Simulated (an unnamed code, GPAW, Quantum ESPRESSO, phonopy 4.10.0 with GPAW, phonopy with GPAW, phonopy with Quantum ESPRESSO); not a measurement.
# K3HSe (Pm-3m): converging finite-displacement phonons, part 2 of 2

Aim: how the phonons of K3HSe (Pm-3m) from displaced cells move with one setting.

Quantum ESPRESSO 7.5; DFT LDA, scalar-relativistic, plane waves, JTH PAW pseudopotentials (first level; the others are named where they enter).

So far, highest optical zone-centre mode (no LO-TO term) (cm⁻¹): step 5 (from forces to phonons, Quantum ESPRESSO LDA (own cell)) 211; step 10 (from forces to phonons, shift 0.001 Å, LDA, phonopy 4.10.0 with GPAW) 210; step 13 (from forces to phonons, shift 0.005 Å, LDA, phonopy 4.10.0 with GPAW) 210; step 16 (force constants by phonopy, shift 0.05 Å, LDA, phonopy 4.10.0 with GPAW) 210; step 19 (from forces to phonons, shift 0.1 Å, LDA, phonopy 4.10.0 with GPAW) 211.

The structure was built from a prototype and need not be the compound's stable phase.

### Step 20. Side by side: Quantum ESPRESSO LDA JTH PAW 40 (own cell) and GPAW LDA 650, shift 0.1 A (continued)

Mode numbers are those of the first run; the acoustic modes at Γ are left out. Frequencies side by side, by row:

```csv
q (reciprocal lattice),mode,Quantum ESPRESSO LDA JTH PAW 40 (own cell) (cm⁻¹),"GPAW LDA 650, shift 0.1 A (cm⁻¹)"
0 0 0,1,-259.4,-258.9
0 0 0,2,-259.4,-258.9
0 0 0,3,-259.4,-258.9
0 0 0,4,-35.43,-35.72
0 0 0,5,-35.43,-35.72
0 0 0,6,-35.43,-35.72
0 0 0,10,101.5,102.3
0 0 0,11,101.5,102.3
0 0 0,12,101.5,102.3
0 0 0,13,211.3,210.8
0 0 0,14,211.3,210.8
0 0 0,15,211.3,210.8
```

The largest difference on the solved modes is 0.86 cm⁻¹, 0.33 % of the first level's largest frequency in size.

### Step 21. Displaced cells, shift 0.2 Å

File forces.py:

```python
import os
import numpy as np
from ase.io import read, write
from gpaw import GPAW, PW, FermiDirac
from glob import glob
from ase.parallel import parprint, world

def calculator(label):
    return GPAW(mode=PW(650), xc='LDA', kpts={'size': (4, 4, 4), 'gamma': True}, occupations=FermiDirac(0.01),
                convergence={'forces': 1e-4, 'density': 1e-7}, maxiter=200, txt=label + '.txt')

forces = []
for name in sorted(glob('POSCAR-*')):
    atoms = read(name, format='vasp')
    atoms.calc = calculator(name.replace('POSCAR', 'disp'))
    forces.append(atoms.get_forces())
    parprint(name, 'energy', round(atoms.get_potential_energy(), 6), 'eV  largest force', round(float(abs(forces[-1]).max()), 5), 'eV/A', flush=True)
if world.rank == 0:
    np.save('forces.npy', np.array(forces))
```

File POSCAR:

```
H  Se K 
 1.0000000000000000
     6.0287534000000020    0.0000000000000000    0.0000000000000000
     0.0000000000000000    6.0287534000000020    0.0000000000000000
     0.0000000000000000    0.0000000000000000    6.0287534000000020
 H   Se  K  
   1   1   3
Direct
  0.0000000000000000  0.0000000000000000  0.0000000000000000
  0.5000000000000000  0.5000000000000000  0.5000000000000000
  0.5000000000000000  0.5000000000000000  0.0000000000000000
  0.5000000000000000  0.0000000000000000  0.5000000000000000
  0.0000000000000000  0.5000000000000000  0.5000000000000000
```

File displace.py:

```python
import phonopy
from phonopy.interface.calculator import read_crystal_structure, write_supercells_with_displacements

cell, info = read_crystal_structure('POSCAR', interface_mode='vasp')
ph = phonopy.Phonopy(cell, supercell_matrix=[1, 1, 1], primitive_matrix='P')
ph.generate_displacements(distance=0.2)
write_supercells_with_displacements('vasp', ph.supercell, ph.supercells_with_displacements)
ph.save('phonopy_disp.yaml')
print(len(ph.supercells_with_displacements), 'displaced supercells of', len(ph.supercell), 'atoms')
```

On the command line:

```console
> python displace.py
> mpirun -n 4 gpaw python forces.py
```

The largest force components lie between 0.067 and 0.86 eV/Å.

### Step 22. Force constants by phonopy, shift 0.2 Å

File phonons.py:

```python
import numpy as np
import phonopy

ph = phonopy.load('phonopy_disp.yaml', produce_fc=False, is_nac=False)
f = np.load('forces.npy')
ph.forces = f - f.mean(axis=1, keepdims=True)
ph.produce_force_constants()
ph.symmetrize_force_constants()
ph.run_qpoints([[0, 0, 0]])
print('THz', np.round(ph.qpoints.frequencies[0], 3))
ph.set_irreps([0, 0, 0], degeneracy_tolerance=0.05)
ph.show_irreps()
```

On the command line:

```console
> python phonons.py
```

The highest optical mode goes from 211.3 cm⁻¹ in the first run to 214.1 cm⁻¹ in the same cell.

### Step 23. The two compared: Quantum ESPRESSO LDA JTH PAW 40 (own cell) and GPAW LDA 650, shift 0.2 A

Numbers from this step:

```yaml
root_mean_square_difference: 2.57 cm⁻¹
largest_difference: 3.72 cm⁻¹
```

Optical modes, paired by symmetry label. Frequencies side by side, by row:

```csv
q (reciprocal lattice),mode,Quantum ESPRESSO LDA JTH PAW 40 (own cell) (cm⁻¹),"GPAW LDA 650, shift 0.2 A (cm⁻¹)"
0 0 0,1,-259.4,-258.4
0 0 0,2,-259.4,-258.4
0 0 0,3,-259.4,-258.4
0 0 0,4,-35.43,-39.15
0 0 0,5,-35.43,-39.15
0 0 0,6,-35.43,-39.15
0 0 0,10,101.5,103.4
0 0 0,11,101.5,103.4
0 0 0,12,101.5,103.4
0 0 0,13,211.3,214.1
0 0 0,14,211.3,214.1
0 0 0,15,211.3,214.1
```

The largest difference on the solved modes is 3.7 cm⁻¹, 1.4 % of the first level's largest frequency in size, on a mode that goes from 35i to 39i cm⁻¹.

### Step 24. The ladder

Results are set side by side.

Optical modes at the zone centre, no LO-TO term. Levels:

```csv
level,volume (Å³/atom),highest (cm⁻¹),median (cm⁻¹),lowest optical (cm⁻¹),imaginary modes
Quantum ESPRESSO LDA JTH PAW 40 (own cell),43.82,211.3,33,-259.4,6
"GPAW LDA 650, shift 0.02 A",43.82,209.7,33.7,-259.1,6
"GPAW LDA 650, shift 0.001 A",43.82,209.7,33.7,-259.1,6
"GPAW LDA 650, shift 0.005 A",43.82,209.7,33.7,-259.1,6
"GPAW LDA 650, shift 0.05 A",43.82,209.9,33.6,-259,6
"GPAW LDA 650, shift 0.1 A",43.82,210.8,33.3,-258.9,6
"GPAW LDA 650, shift 0.2 A",43.82,214.1,32.1,-258.4,6
```

The highest mode spans 209.7 to 214.1 cm⁻¹ over the rows.

### Step 25. What came out

```
space group after relaxation                                                : Pm-3m
highest and lowest optical mode, Quantum ESPRESSO LDA JTH PAW 40 (own cell) : 211 and -259 cm⁻¹
highest and lowest optical mode, GPAW LDA 650, shift 0.02 A                 : 210 and -259 cm⁻¹
highest and lowest optical mode, GPAW LDA 650, shift 0.001 A                : 210 and -259 cm⁻¹
highest and lowest optical mode, GPAW LDA 650, shift 0.005 A                : 210 and -259 cm⁻¹
highest and lowest optical mode, GPAW LDA 650, shift 0.05 A                 : 210 and -259 cm⁻¹
highest and lowest optical mode, GPAW LDA 650, shift 0.1 A                  : 211 and -259 cm⁻¹
highest and lowest optical mode, GPAW LDA 650, shift 0.2 A                  : 214 and -258 cm⁻¹
highest optical zone-centre mode (no LO-TO term) (first level)              : 211.3 cm⁻¹
```

What this shows: Beside shift 0.02 A, shift 0.001 A, shift 0.005 A, shift 0.05 A and shift 0.1 A hold all modes within the tolerance of 3 cm⁻¹, while shift 0.2 A moves one by 4.6 cm⁻¹. Against the plane-wave reference shift 0.02 A misses by 0.37 % of its largest frequency in size (root mean square), an offset that the series doesn't resolve (program, basis, potentials); shift 0.1 A comes nearer, at 0.23 %. With Quantum ESPRESSO LDA the optical modes of K3HSe at the zone centre run from 259i to 211 cm⁻¹, so the structure is a saddle point at this level. Without the LO-TO term the highest polar mode is the transverse one. Every level has imaginary modes at the zone centre, so this structure is a saddle point. All members share one cell. Only the limit of small shifts gives harmonic frequencies; anharmonic terms grow as the square of the shift, soonest in soft modes. Linewidths and thermal expansion are left out. The unnamed code's run uses PAW files made for PBE under another functional. The structure is a hypothetical one, built on a prototype.

[Host names and launcher messages were left out of these logs when they were recorded.]

[Logs are printed without paths, hosts, clocks, repeated set-up lines and the standing remarks that a program may print on its own settings, such as how far it seeks lower states.]

[Hosts, paths, dates, database ids (printed as entryN), source tags and the programs' standing remarks are cut or masked in the printed files.]
